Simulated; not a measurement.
# Calculated records

**3-layer 2H-MoS2 (2H stacking) in a perpendicular field**

The cell holds 9 atoms: 6 S and 3 Mo. Cell: a = 3.121 Å, b = 3.121 Å, c = 33.177 Å, α = 90.0°, β = 90.0°, γ = 120.0°. Regions: layer 1: 2H-MoS2, 3 atoms (2 S and 1 Mo); layer 2: 2H-MoS2, 3 atoms (2 S and 1 Mo); layer 3: 2H-MoS2, 3 atoms (2 S and 1 Mo). Vacuum lies along c.

```yaml
method: plane-wave DFT, LDA, built-in PAW (and 4 further levels or steps)
program: unnamed code
settings_of_one_run: cutoff 420 eV, 18×18×1 k-mesh, smearing width 0.02585 eV, 3 layers, stack 3-layer 2H-MoS2 (2H stacking)
cost: 13 runs, 31 min in all on 4 threads of Arm Neoverse N1, shared host (the runs of this entry)
notes: The program’s warnings: xc potential rough in thin density. Semilocal functionals give gaps that are too small, and excitons are not included. The field series itself is without spin-orbit coupling.
gap_without_field: 0.956 eV
ionisation_energy_upper_face: 5.50 eV
electron_affinity_upper_face: 4.55 eV
equivalent_conductor_thickness_atoms_held: 15.6 Å
equivalent_conductor_thickness_atoms_relaxed: 15.6 Å
largest_split_over_2k_that_stays_linear_in_k_at_0p1_v_a: 0.0330 eV Å
```

The induced dipole equals that of a perfect conductor 15.56 Å thick, while the outer atoms lie 15.18 Å apart; an out-of-plane ε follows only once a thickness t is chosen, by 1 − 1/ε = 15.56 Å / t. The gap goes from 0.96 eV to 0.78 eV at 0.35 V/Å.

[Logs are printed without paths, hosts, clocks, repeated set-up lines and the standing remarks that a program may print on its own settings, such as how far it seeks lower states.]

[Hosts, paths, dates, database ids (printed as entryN), source tags and the programs' standing remarks are cut or masked in the printed files.]

[Maps of the electrostatic potential energy from the program leave out the sawtooth potential of an applied field or a dipole correction, so their vacuum need not be flat; planar profiles and work functions include it.]
